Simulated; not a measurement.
Entries from a set of simulations; values are calculated unless marked as measured.

```
! title: Stack of 2H-WSe2 under Zr2CS2 MXene, upper layer turned by 180° in a perpendicular field
! method: plane-wave DFT, PBE-D3(BJ), built-in PAW (and 4 further levels or steps)
! program: unnamed code
! settings of one run: cutoff 420 eV, 18×18×1 k-mesh, smearing width 0.02585 eV, 2 layers, stack of 2H-WSe2 under Zr2CS2 MXene, upper layer turned by 180°
! cost: 12 runs, 13 min in all on 4 threads of Arm Neoverse V2, shared host (the runs of this entry)
! notes: The program’s warnings: xc potential rough in thin density. There is no gap over 0.03 eV, with or without the field. The main runs have no spin polarisation; a magnetic state could lie lower and would change these results. The field series itself is without spin-orbit coupling. The MXene’s terminations sit over the metal atoms of its far layer; the site over carbon or nitrogen, which some compounds prefer, was not run.
! gap without field: none
! work function, upper face: 6.17 eV
! step between the vacuum levels: 1.06 eV
! equivalent conductor thickness, atoms held: 13.8 Å
! equivalent conductor thickness, atoms relaxed: 13.7 Å
! largest split over 2k that stays linear in k at 0.1 V/Å: 0.106 eV Å
CELL_PARAMETERS angstrom
3.38267 0.00000 0.00000
-1.69133 2.92948 0.00000
0.00000 0.00000 29.93896
ATOMIC_POSITIONS crystal
Se 0.33333 0.66667 0.30061
W 0.00000 0.00000 0.35571
Se 0.33333 0.66667 0.41053
S 0.00000 0.00000 0.50320
Zr 0.66667 0.33333 0.55684
C 0.33333 0.66667 0.60113
Zr 0.00000 0.00000 0.64606
S 0.66667 0.33333 0.69939
```

[Logs are printed without paths, hosts, clocks, repeated set-up lines and the standing remarks that a program may print on its own settings, such as how far it seeks lower states.]

[Hosts, paths, dates, database ids (printed as entryN), source tags and the programs' standing remarks are cut or masked in the printed files.]

[Maps of the electrostatic potential energy from the program leave out the sawtooth potential of an applied field or a dipole correction, so their vacuum need not be flat; planar profiles and work functions include it.]
